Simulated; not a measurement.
**CaHfSe3 (model cell, started as cubic perovskite with Hf in the octahedra): following an unstable mode**

Aim: this structure of CaHfSe3 (model cell, started as cubic perovskite with Hf in the octahedra) is to be tested for unstable modes, and one is followed downhill.

Main program and level: unnamed code; DFT LDA, scalar-relativistic, plane waves, PAW; PAW set soft_1.

The structure was built from a prototype and need not be the compound's stable phase.

## Step 1: Starting point

Symmetry: Pm-3m, No. 221, cubic system. The conventional cell has a = 5.075 Å, b = 5.075 Å, c = 5.075 Å, α = 90.00°, β = 90.00°, γ = 90.00°. Nearest to Ca lie 12 Se at 3.59 Å. Hf has 6 Se at 2.54 Å nearest. Se has 2 Hf at 2.54 Å and 4 Ca at 3.59 Å nearest. Farther neighbours and most contacts between anions are not listed.

## Step 2: The dispersion

The cell comes from relaxations at this level that are not shown. Stability and thermal properties need the whole zone. Linear response on a 2×2×2 q mesh gives force constants as far as a supercell of that size would.

input.yaml

```yaml
crystal:
  lattice:
    - [5.0745860677, 0.0, 0.0]
    - [0.0, 5.0745860677, 0.0]
    - [0.0, 0.0, 5.0745860677]
  atoms:
    - { symbol: Ca, position: [0.0, 0.0, 0.0] }
    - { symbol: Hf, position: [0.5, 0.5, 0.5] }
    - { symbol: Se, position: [0.5, 0.5, 0.0] }
    - { symbol: Se, position: [0.5, 0.0, 0.5] }
    - { symbol: Se, position: [0.0, 0.5, 0.5] }
kpoints:
  mp_grid: { grid: [8, 8, 8] }
hamiltonian:
  xc: lda
  pseudopotentials: { kind: paw, paw: { folder: soft_1 }, xc_functional: pbe }
scf:
  occupations: { method: methfessel_paxton, width: 0.2 }
output:
  eigenvalues: true
phonons:
  method: dfpt
  qmesh: [2, 2, 2]
  temperatures: { t_max: 1000, t_step: 50 }
  qpath:
    path:
      - [[0.0, 0.0, 0.0], [0.0, 0.5, 0.0], [0.5, 0.5, 0.0], [0.0, 0.0, 0.0], [0.5, 0.5, 0.5], [0.0, 0.5, 0.0]]
      - [[0.5, 0.5, 0.5], [0.5, 0.5, 0.0]]
    npoints: 10
```

On the command line:

```sh
dft run input.yaml --threads 4 --pin off --max-ram 16384MiB --backend cpu --events-out ev --progress --plain --runs-dir out
```

Numbers of over 12 decimals in the logs are rounded to 6 here.

Log:

```text
Engine: dft, aarch64-unknown-linux-gnu
Pseudopotentials: kind: paw
Pseudopotential: Ca, paw, valence charge 10, recommended cutoff 420 eV (normal), soft_1/Ca.paw
Pseudopotential: Hf, paw, valence charge 26, recommended cutoff 420 eV (normal), soft_1/Hf.paw
Pseudopotential: Se, paw, valence charge 16, recommended cutoff 420 eV (normal), soft_1/Se.paw
Functional definition: SPW92
  exchange = slater_x
  correlation = pw_c
Crystal: 5 atoms, lattice volume = 130.678 Å³
Basis set: ecut = 420 eV, 2517 PW (Γ), exchange–correlation on 72×72×72 points (8 copies of the dense FFT grid, shifted against one another)
Bands: 51, of which v1, the nominal top of the filled ones, is band 42 counted from 1 (41 counted from 0)
Symmetry: 48 space group operations
k-points: 35 of 512
Non-local potential: Ca, projectors of the file, l = 0: 3, l = 1: 2, l = 2: 2
Non-local potential: Hf, projectors of the file, l = 0: 3, l = 1: 2, l = 2: 2, l = 3: 3
Non-local potential: Se, projectors of the file, l = 0: 2, l = 1: 2, l = 2: 3, l = 3: 1
PAW form: soft (Blöchl's): semilocal exchange-correlation on the pseudo side does not see the compensation charge
PAW frozen core: Ca, regenerated for the run's functional, and the local potential with it (the file was generated under x = pbe(κ = 0.804, μ = 0.219515), c = pbe(β = 0.066725))
PAW frozen core: Hf, regenerated for the run's functional, and the local potential with it (the file was generated under x = pbe(κ = 0.804, μ = 0.219515), c = pbe(β = 0.066725))
PAW frozen core: Se, regenerated for the run's functional, and the local potential with it (the file was generated under x = pbe(κ = 0.804, μ = 0.219515), c = pbe(β = 0.066725))
PAW one-centre angular grid: Ca, 110 points (default); XC on 64 Gauss nodes
PAW one-centre angular grid: Hf, 590 points (default); XC on 64 Gauss nodes
PAW one-centre angular grid: Se, 590 points (default); XC on 64 Gauss nodes
Initial density: superposition of atomic densities (chi_scale 0.1, normalization cell, long waves kept (reshape's long-wave potential 0.00 eV rms))
Initial wavefunctions: pseudopotential atomic-orbital guess
Functional: x = slater, c = lda
SCF iter   1: F=—  HF=-33412.011241 eV  |F-HF|=—  |Δ(HF+E_count)|=         —  Δρ=1.02e-1  dr2=3.14e1  ethr=3.10e-3  ⟨swp⟩=8.0  Hψ=6928  notcnv=0
preconditioner: auto → Kerker (q_TF=auto, 2.535 Å⁻¹)  [metal: Δε(μ)=0.058 eV  Ē_g=12.027 eV  σ=0.200 eV  W_gap=0.24  n_scr=32 (ndim 8)  ℏωp=20.0 eV  f_vac=0.002  D(μ)=1.61/eV (n_scr^D=6)]
SCF iter   2: F=—  HF=-33407.626537 eV  |F-HF|=—  |Δ(HF+E_count)|=    4.38e0  S|Δr|=    0.00e0  Δρ=4.62e-2  dr2=6.76e0  ethr=3.10e-3  ⟨swp⟩=3.1  Hψ=3982  notcnv=0  defer=62
SCF iter   3: F=—  HF=-33406.385014 eV  |F-HF|=—  |Δ(HF+E_count)|=    1.24e0  S|Δr|=    0.00e0  Δρ=1.76e-2  dr2=9.78e-1  ethr=3.10e-3  ⟨swp⟩=3.1  Hψ=2858  notcnv=0  defer=61
SCF iter   4: F=—  HF=-33406.049188 eV  |F-HF|=—  |Δ(HF+E_count)|=   3.36e-1  S|Δr|=    0.00e0  Δρ=8.72e-3  dr2=2.07e-1  ethr=1.16e-3  ⟨swp⟩=2.2  Hψ=3787  notcnv=0  defer=88
SCF iter   5: F=—  HF=-33406.034300 eV  |F-HF|=—  |Δ(HF+E_count)|=   1.49e-2  S|Δr|=    0.00e0  Δρ=3.04e-3  dr2=1.91e-2  ethr=2.46e-4  ⟨swp⟩=2.3  Hψ=3496  notcnv=0  defer=90
SCF iter   6: F=—  HF=-33406.028690 eV  |F-HF|=—  |Δ(HF+E_count)|=   5.61e-3  S|Δr|=    0.00e0  Δρ=1.06e-3  dr2=2.62e-3  ethr=2.27e-5  ⟨swp⟩=2.4  Hψ=3155  notcnv=0  defer=87
SCF iter   7: F=—  HF=-33406.028222 eV  |F-HF|=—  |Δ(HF+E_count)|=   4.68e-4  S|Δr|=    0.00e0  Δρ=4.98e-4  dr2=8.33e-4  ethr=3.12e-6  ⟨swp⟩=2.0  Hψ=3120  notcnv=0  defer=87
SCF iter   8: F=—  HF=-33406.028061 eV  |F-HF|=—  |Δ(HF+E_count)|=   1.61e-4  S|Δr|=    0.00e0  Δρ=1.34e-4  dr2=4.34e-5  ethr=9.92e-7  ⟨swp⟩=2.0  Hψ=3126  notcnv=0  defer=87
SCF iter   9: F=—  HF=-33406.028063 eV  |F-HF|=—  |Δ(HF+E_count)|=   2.03e-6  S|Δr|=    0.00e0  Δρ=4.25e-5  dr2=5.50e-6  ethr=5.16e-8  ⟨swp⟩=2.1  Hψ=2521  notcnv=0  defer=87
SCF iter  10: F=—  HF=-33406.028060 eV  |F-HF|=—  |Δ(HF+E_count)|=   2.73e-6  S|Δr|=    0.00e0  Δρ=1.28e-5  dr2=2.61e-7  ethr=6.55e-9  ⟨swp⟩=2.0  Hψ=2890  notcnv=0  defer=94
[...]
SCF iter  14: F=—  HF=-33406.028060 eV  |F-HF|=—  |Δ(HF+E_count)|=  5.82e-11  S|Δr|=    0.00e0  Δρ=2.74e-7  dr2=1.11e-10  ethr=1.00e-12  ⟨swp⟩=2.0  Hψ=3162  notcnv=0  defer=94
SCF iter  15: F=—  HF=-33406.028060 eV  |F-HF|=—  |Δ(HF+E_count)|=  1.46e-10  S|Δr|=    0.00e0  Δρ=1.03e-7  dr2=2.00e-11  ethr=1.00e-12  ⟨swp⟩=2.2  Hψ=2315  notcnv=0  defer=94
SCF iter  16: F=-33406.028060 eV  HF=-33406.028060 eV  |F-HF|=1.46e-11  |Δ(HF+E_count)|=    0.00e0  S|Δr|=    0.00e0  Δρ=3.35e-8  dr2=2.07e-12  ethr=1.00e-12  ⟨swp⟩=12.5  Hψ=10704  notcnv=0
SCF 1 converged in 16 iterations: F = -33406.028060 eV  dr2 = 2.07e-12
  greatest PAW one-centre occupation: 1.000 electrons in one spin orbital (limit 2), on the Se atom at site 3 (counted from 0), in its partial waves of l = 2
Initial density: read from a saved state, or passed on in memory by an earlier SCF of this step, an earlier step, the calling program or the single point that the run made first
iter 1 solved again at ethr=1.35e-6 eV; its pass at ethr=3.10e-3 eV (dr2=1.14e-3 eV) is discarded
SCF iter   1: F=—  HF=-33406.028062 eV  |F-HF|=—  |Δ(HF+E_count)|=         —  Δρ=1.36e-6  dr2=1.80e-9  ethr=1.35e-6  ⟨swp⟩=3.0  Hψ=11972  notcnv=0
eigensolver tolerance schedule: the retry pair's looser diagonalisation over-reported the residual by 630543.48 of it (diagonalisation noise at an unbounded share of the residual, at the tolerance the schedule requests for it); recorded, not acted on — ethr = c·dr2/N_el stays at c = 1.0e-1
preconditioner: auto → Kerker (q_TF=auto, 2.535 Å⁻¹)  [metal: Δε(μ)=0.006 eV  Ē_g=10.542 eV  σ=0.200 eV  W_gap=0.03  n_scr=32 (ndim 8)  ℏωp=20.0 eV  f_vac=0.048  D(μ)=0.53/eV (n_scr^D=0)]
SCF iter   2: F=—  HF=-33406.028060 eV  |F-HF|=—  |Δ(HF+E_count)|=   1.47e-6  S|Δr|=    0.00e0  Δρ=8.79e-7  dr2=1.04e-9  ethr=2.14e-12  ⟨swp⟩=5.2  Hψ=6564  notcnv=0
SCF iter   3: F=—  HF=-33406.028060 eV  |F-HF|=—  |Δ(HF+E_count)|=  6.62e-10  S|Δr|=    0.00e0  Δρ=4.85e-7  dr2=2.68e-10  ethr=1.24e-12  ⟨swp⟩=2.7  Hψ=3622  notcnv=0
SCF iter   4: F=—  HF=-33406.028060 eV  |F-HF|=—  |Δ(HF+E_count)|=  1.09e-10  S|Δr|=    0.00e0  Δρ=3.13e-7  dr2=9.41e-11  ethr=1.00e-12  ⟨swp⟩=1.0  Hψ=1785  notcnv=0
SCF iter   5: F=—  HF=-33406.028060 eV  |F-HF|=—  |Δ(HF+E_count)|=  7.28e-12  S|Δr|=    0.00e0  Δρ=2.32e-7  dr2=5.13e-11  ethr=1.00e-12  ⟨swp⟩=1.0  Hψ=1785  notcnv=0
SCF iter   6: F=-33406.028060 eV  HF=-33406.028060 eV  |F-HF|=7.28e-12  |Δ(HF+E_count)|=  3.64e-11  S|Δr|=    0.00e0  Δρ=1.03e-7  dr2=9.38e-12  ethr=1.00e-12  ⟨swp⟩=3.0  Hψ=6174  notcnv=0
SCF 2 converged in 6 iterations: F = -33406.028060 eV  dr2 = 9.38e-12
  greatest PAW one-centre occupation: 1.000 electrons in one spin orbital (limit 2), on the Se atom at site 2 (counted from 0), in its partial waves of l = 2
phonons: the bands overlap, so this run is a metal and interpolates without the dipole-dipole term. If the crystal is really an insulator or semiconductor, its LO-TO splitting is missing
NSCF: frozen V_eff on 35 k-points
NSCF: frozen V_eff on 125 k-points
DFPT response loops at q = (0, 0, 0) (fractional): preconditioner auto → Kerker (q_TF=auto, 2.535 Å⁻¹) (partly filled bands, converged f_vac=0.048); β = 1.00, the filter's whole step (`scf.mixing.beta` (0.50) is not read by the response loops under this deck's `scf.mixing.preconditioner`; to damp them name `kerker` or `kerker_dos`, under which they read `scf.mixing.beta`, and type it under 1.00, their step now; both keys bind the ground state too); Broyden in place of MSR1
NSCF: frozen V_eff on 250 k-points
DFPT response loops at q = (0, 0, -0.5) (fractional): mixed as the last ones told, above
NSCF: frozen V_eff on 250 k-points
DFPT response loops at q = (0, -0.5, -0.5) (fractional): mixed as the last ones told, above
NSCF: frozen V_eff on 250 k-points
DFPT response loops at q = (-0.5, -0.5, -0.5) (fractional): mixed as the last ones told, above
SCF converged after 16 iterations
Stability not checked: this state was not tested for a lower state beside it, because cold or Methfessel-Paxton smearing, or corrected tetrahedra, fill the levels in a way that the test cannot read (fill_not_monotonic; see scf.lower_state_search)
Free energy (F): -33406.028060 eV
Harris-Foulkes:  -33406.028060 eV  (|F-HF|=1.46e-11)
Internal energy: -33406.029819 eV  (E = F + TS)
E sigma→0 (E₀):  -33406.028500 eV
Entropy (-TS):   0.001758 eV (0.352 meV/atom)
Fermi energy:    9.017455 eV
Step filling:    the computed levels leave a gap of 0.0188 eV = 0.1 smearing widths at the electron count; against every level under it full and every level over it empty, smearing changes F+E_penalty+E_count by -0.152 meV and its σ→0 estimate by -0.592 meV
--- Per-component energies (eV) ---
  E_band       = -1506.379293
  E_kinetic    = 997.791970
  E_local      = -18304.875602  (includes V_loc(G=0)·N_el)
  E_nonlocal   = -885.145161
  E_hartree    = 9048.099910
  E_xc         = -646.395682
  E_vxc        = -686.538088  (∫ρ·V_xc dr)
  E_paw        = -14415.160970  (= ΣΔE_a)
  E_vpaw       = -723.811237  (= ΣTr[D̂ρ^β])
  E_aug_tail   = -0.001041  (compensation charges beyond the density's cutoff)
  E_ewald      = -9209.735576
  E_core_change = 9.392334  (= ΣΔE_core)
  E_smearing   = 0.001758  (= −TS)
  E_closure    = 0.000000  (closes the sum)
  Σ components = -33406.028060   (vs F -33406.028060, Δ=0.00e0)
--- Band table (eV; the first three rows and the last of 35) ---
  k-point 0: bands = [... 38 lower, 7.5877, 8.4281, 8.4281, 8.4281, 9.0198, 9.0198, 9.0198, 9.7706, ... 5 higher]
  k-point 1: bands = [... 38 lower, 7.4363, 7.7779, 8.2565, 8.2565, 9.0472, 9.6103, 9.6103, 10.0781, ... 5 higher]
  k-point 2: bands = [... 38 lower, 6.7520, 7.1330, 8.1593, 8.1593, 9.1178, 10.5576, 10.5576, 10.7667, ... 5 higher]
  k-point 34: bands = [... 38 lower, 4.8669, 9.0386, 9.0386, 9.0386, 10.0206, 11.2859, 11.2859, 11.2859, ... 5 higher]
--- Phonons (Γ-DFPT): 4 representative perturbations + reference (Σ response iterations 13) ---
  ASR residual: 4.025e-5 → 0.000e0 eV/Å²; symmetrization residual: 5.031e-6 eV/Å²
  ASR residual per site (eV/Å²): 1.18e-8 1.10e-5 4.02e-5 4.02e-5 4.02e-5
  Γ frequencies (cm⁻¹): -118.68 -118.68 -118.68 -77.97 -77.97 -77.97 -45.48 -45.48 -45.48 0.00 0.00 0.00 250.37 250.37 250.37
--- Phonons (arbitrary-q DFPT): 4 irreducible q on the 2×2×2 mesh ---
  q = [0.0000, 0.0000, 0.0000] (star 1, of the zone-centre solve; hermiticity 6.83e-7, symmetrization 1.61e-11): -118.68 -118.68 -118.68 -77.97 -77.97 -77.97 -45.48 -45.48 -45.48 0.00 0.00 0.00 250.37 250.37 250.37
  q = [0.0000, 0.0000, -0.5000] (star 3, 9 solved perturbations in 975 linear systems a pass and spin channel, the states on 125 of 512 k-point pairs; hermiticity 5.87e-7, symmetrization 3.47e-12): -107.91 -107.91 -63.96 -63.96 -48.62 -22.99 -22.99 16.10 60.98 60.98 74.22 153.99 252.66 252.66 278.29
  q = [0.0000, -0.5000, -0.5000] (star 3, 9 solved perturbations in 975 linear systems a pass and spin channel, the states on 125 of 512 k-point pairs; hermiticity 7.61e-7, symmetrization 1.20e-12): -109.62 -109.62 -106.86 -85.92 -16.47 43.31 43.31 64.26 64.26 105.41 158.77 158.77 205.81 255.91 290.68
  q = [-0.5000, -0.5000, -0.5000] (star 1, 4 solved perturbations in 350 linear systems a pass and spin channel, the states on 125 of 512 k-point pairs; hermiticity 3.64e-7, symmetrization 1.51e-11): -112.03 -112.03 -112.03 -110.67 -110.67 -110.67 105.11 105.11 105.11 155.36 155.36 155.36 175.08 175.08 301.82
  sum rule: each row above includes the acoustic sum rule's correction from the zone centre's row sums; it moved no ω² by more than (0.37 cm⁻¹)²
  mesh force constants: q→R imaginary residual 3.49e-18; ASR residual 4.025e-5 → 0.000e0 eV/Å²; symmetrization residual 1.066e-14 eV/Å²
  interpolated dispersion: 62 rows × 15 modes
  density of states and harmonic sums: on the 12×12×12 q-mesh, interpolated from the force constants of a 2×2×2 supercell (no non-analytic term)
  largest difference from the sums on the solved wave vectors: F 1.17e-1 eV, S 1.69e-4 and C_V 5.27e-5 eV/K
  zero-point energy: 0.078289 eV/cell   skipped modes (ω ≤ 0): 531, of them read as no rigid motion or as one in doubt: 528 (6.137e0 modes/cell left out, lowest -118.68 cm⁻¹)   left out of the sums: 4.09e-1 of the cell's modes: C_V's classical limit lies that fraction below 3 k_B per atom; for a crystal, a wire or a layer, F and S can be off by more, and a phonons.interpolated_qmesh denser along its periods is the remedy for the sampling
```

Wall time 9.2 min (4 threads of Arm Neoverse V2, shared host); peak memory 2.2 GiB; 36 min of CPU time.

Reading the cycles: dr2 is the Hartree energy of the density residual (eV), the measure of convergence; HF is the Harris–Foulkes estimate of the energy, which meets the free energy F at convergence.

Numbers from this step:

```
volume per atom                                         : 26.14 Å³
gap on the k-mesh                                       : 0 eV
sum-rule residual before enforcement                    : 4.02e-5 eV/Å²
lowest frequency on the path                            : -118.7 cm⁻¹
point group                                             : m-3m
highest frequency on the path or at a solved wavevector : 301.8 cm⁻¹
highest optical mode at the zone centre (no LO-TO term) : 250.4 cm⁻¹
lowest optical zone-centre mode                         : -118.7 cm⁻¹
lowest mode on the q mesh (acoustic modes at Γ apart)   : -118.7 cm⁻¹
```

Frequencies (cm⁻¹) solved at each irreducible wavevector; negative means imaginary. Frequencies by wavevector, by row:

```tsv
q in reciprocal lattice units	star	mode 1	mode 2	mode 3	mode 4	mode 13	mode 14	mode 15
0 0 0	1	-118.7	-118.7	-118.7	-78	250.4	250.4	250.4
0 0 -0.5	3	-107.9	-107.9	-64	-64	252.7	252.7	278.3
0 -0.5 -0.5	3	-109.6	-109.6	-106.9	-85.9	205.8	255.9	290.7
-0.5 -0.5 -0.5	1	-112	-112	-112	-110.7	175.1	175.1	301.8
```

Interpolated from a 2×2×2 q mesh. The phonon branches at the labelled points (cm⁻¹):

```tsv
point	branch 1	branch 2	branch 3	branch 4	branch 12	branch 13	branch 14	branch 15
Γ	-119	-119	-119	-78	0	250	250	250
halfway	-114	-114	-82	-68	106	252	252	263
X	-108	-108	-64	-64	154	253	253	278
halfway	-109	-98	-90	-86	156	230	254	286
M	-110	-110	-107	-86	159	206	256	291
halfway	-107	-104	-94	-81	110	239	253	276
Γ	-119	-119	-119	-78	0	250	250	250
halfway	-104	-104	-94	-85	115	235	235	289
R	-112	-112	-112	-111	155	175	175	302
halfway	-106	-105	-98	-92	156	219	230	296
X	-108	-108	-64	-64	154	253	253	278
jump to R	-112	-112	-112	-111	155	175	175	302
halfway	-111	-111	-109	-100	157	191	220	300
M	-110	-110	-107	-86	159	206	256	291
```

Symmetry leaves 4 wavevectors to solve. The lowest mode among them, the acoustic zeros apart, lies at Γ and is imaginary, 118.7i cm⁻¹, so the energy falls along it.

## Step 3: The mode frozen in, largest atomic shift 0 Å

The mode followed lies at q = (-0.5, -0.5, -0.5) with frequency 112.0i cm⁻¹ and is 3-fold degenerate, one of the unstable modes though not the softest. At small amplitude the distorted cell has space group no. 139 by a symmetry search on the positions. The undistorted cell that holds it gives the zero of energy on the same k mesh.

System of this step: CaHfSe3 (model cell, started as cubic perovskite with Hf in the octahedra). It takes space group Pm-3m (No. 221, cubic). Conventional cell: a = 5.075 Å, b = 5.075 Å, c = 5.075 Å, α = 90.00°, β = 90.00°, γ = 90.00°. Nearest to Ca lie 12 Se at 3.59 Å. Hf has 6 Se at 2.54 Å nearest. Nearest to Se lie 2 Hf at 2.54 Å and 4 Ca at 3.59 Å. Farther neighbours and most contacts between anions are not listed.

input.yaml, the sections that differ from step 2:

```yaml
crystal:
  lattice:
    - [5.0745860677, 5.0745860677, 0.0]
    - [5.0745860677, 0.0, 5.0745860677]
    - [5.0745860677, 0.0, -5.0745860677]
  atoms:
    - { symbol: Ca, position: [0.0, 0.5, 0.5] }
    - { symbol: Ca, position: [0.0, 0.0, 0.0] }
    - { symbol: Hf, position: [0.5, 0.25, 0.75] }
    - { symbol: Hf, position: [0.5, 0.75, 0.25] }
    - { symbol: Se, position: [0.5, 0.0, 1.0] }
    - { symbol: Se, position: [0.5, 0.5, 0.5] }
    - { symbol: Se, position: [0.0, 0.0, 0.5] }
    - { symbol: Se, position: [0.0, 0.5, 0.0] }
    - { symbol: Se, position: [0.5, 0.5, 0.0] }
    - { symbol: Se, position: [0.5, 0.0, 0.5] }
output:
  forces: true
  stress: true
  eigenvalues: true
# kpoints, hamiltonian, scf: as in step 2
# phonons: removed
```

Log:

```text
[...]
Crystal: 10 atoms, lattice volume = 261.356 Å³
Basis set: ecut = 420 eV, 5029 PW (Γ)
Bands: 101, of which v1, the nominal top of the filled ones, is band 84 counted from 1 (83 counted from 0)
Symmetry: 96 space group operations
[...]
k-points: 29 of 512
[...]
k-point 0: bands = [... 80 lower, 8.4288, 9.0161, 9.0161, 9.0161, 9.0408, 9.0408, 9.0408, 9.7712, ... 13 higher]
  k-point 1: bands = [... 80 lower, 8.2509, 8.8561, 8.8561, 8.9669, 9.2668, 9.3427, 9.3427, 10.0188, ... 13 higher]
  k-point 2: bands = [... 80 lower, 7.9740, 8.4593, 8.4593, 8.7685, 9.5861, 9.8297, 9.8297, 10.4712, ... 13 higher]
  k-point 28: bands = [... 80 lower, 7.1163, 7.1163, 8.0580, 8.0580, 10.5994, 10.5994, 11.1050, 11.1050, ... 13 higher]
[key lines of the parts left out:]
SCF converged after 11 iterations
Free energy (F): -66812.054194 eV
Fermi energy:    9.035115 eV
P = ⅓ Tr σ = 0.0213 GPa (0.213 kbar)
```

Run time: 14 s. Hardware: 4 threads; peak memory 1.1 GiB; 55 s of CPU time.

This step gave:

- pressure: 0.02132 GPa
- gap on the k-mesh: 0.02466 eV
- energy from the undistorted cell: 0 meV/atom

The run ends at a pressure of 0.02 GPa.

## Step 4: The mode frozen in, largest atomic shift 0.6 Å

The atoms are moved along the unstable eigenvector, the largest shift by 0.6 Å, with the cell fixed.

input.yaml, the sections that differ from step 3:

```yaml
crystal:
  lattice:
    - [5.0745860677, 5.0745860677, 0.0]
    - [5.0745860677, 0.0, 5.0745860677]
    - [5.0745860677, 0.0, -5.0745860677]
  atoms:
    - { symbol: Ca, position: [-0.1182362447, 0.5591181223, 0.5591181223] }
    - { symbol: Ca, position: [0.1182362447, -0.0591181223, -0.0591181223] }
    - { symbol: Hf, position: [0.5, 0.25, 0.75] }
    - { symbol: Hf, position: [0.5, 0.75, 0.25] }
    - { symbol: Se, position: [0.5, -0.0081599845, 0.9918400155] }
    - { symbol: Se, position: [0.5, 0.5081599845, 0.5081599845] }
    - { symbol: Se, position: [0.0, 0.0, 0.5] }
    - { symbol: Se, position: [0.0, 0.5, 0.0] }
    - { symbol: Se, position: [0.5, 0.5081599845, -0.0081599845] }
    - { symbol: Se, position: [0.5, -0.0081599845, 0.5081599845] }
# kpoints, hamiltonian, scf, output: as in step 3
```

Log:

```text
[...]
Crystal: 10 atoms, lattice volume = 261.356 Å³
Basis set: ecut = 420 eV, 5029 PW (Γ)
Bands: 101, of which v1, the nominal top of the filled ones, is band 84 counted from 1 (83 counted from 0)
Symmetry: 16 space group operations
[...]
k-points: 59 of 512
[...]
k-point 0: bands = [... 80 lower, 8.3245, 8.5918, 8.7289, 8.7289, 8.8779, 9.1171, 9.1171, 9.8942, ... 13 higher]
  k-point 1: bands = [... 80 lower, 8.1508, 8.4980, 8.6677, 8.7147, 9.1535, 9.2995, 9.3441, 10.0904, ... 13 higher]
  k-point 2: bands = [... 80 lower, 7.8999, 8.2240, 8.3696, 8.5360, 9.5149, 9.6832, 9.8048, 10.5274, ... 13 higher]
  k-point 58: bands = [... 80 lower, 6.6537, 7.8892, 7.8892, 8.5006, 9.0378, 10.7761, 11.4588, 11.4588, ... 13 higher]
[key lines of the parts left out:]
SCF converged after 11 iterations
Free energy (F): -66812.548057 eV
Fermi energy:    8.892889 eV
P = ⅓ Tr σ = 1.2393 GPa (12.393 kbar)
```

It took 33 s on 4 threads; peak memory 1.5 GiB.

Numbers from this step:

```yaml
pressure: 1.239 GPa
gap_on_the_k_mesh: 0 eV
energy_from_the_undistorted_cell: -49.38 meV/atom
```

The energy, extrapolated to zero smearing, is -49.38 meV/atom against the undistorted cell.

The run ends at a pressure of 1.24 GPa, with forces up to 0.43 eV/Å.

(Continued in part 2 of 3.)

[Logs are printed without paths, hosts, clocks, repeated set-up lines and the standing remarks that a program may print on its own settings, such as how far it seeks lower states.]

[Hosts, paths, dates, database ids (printed as entryN), source tags and the programs' standing remarks are cut or masked in the printed files.]
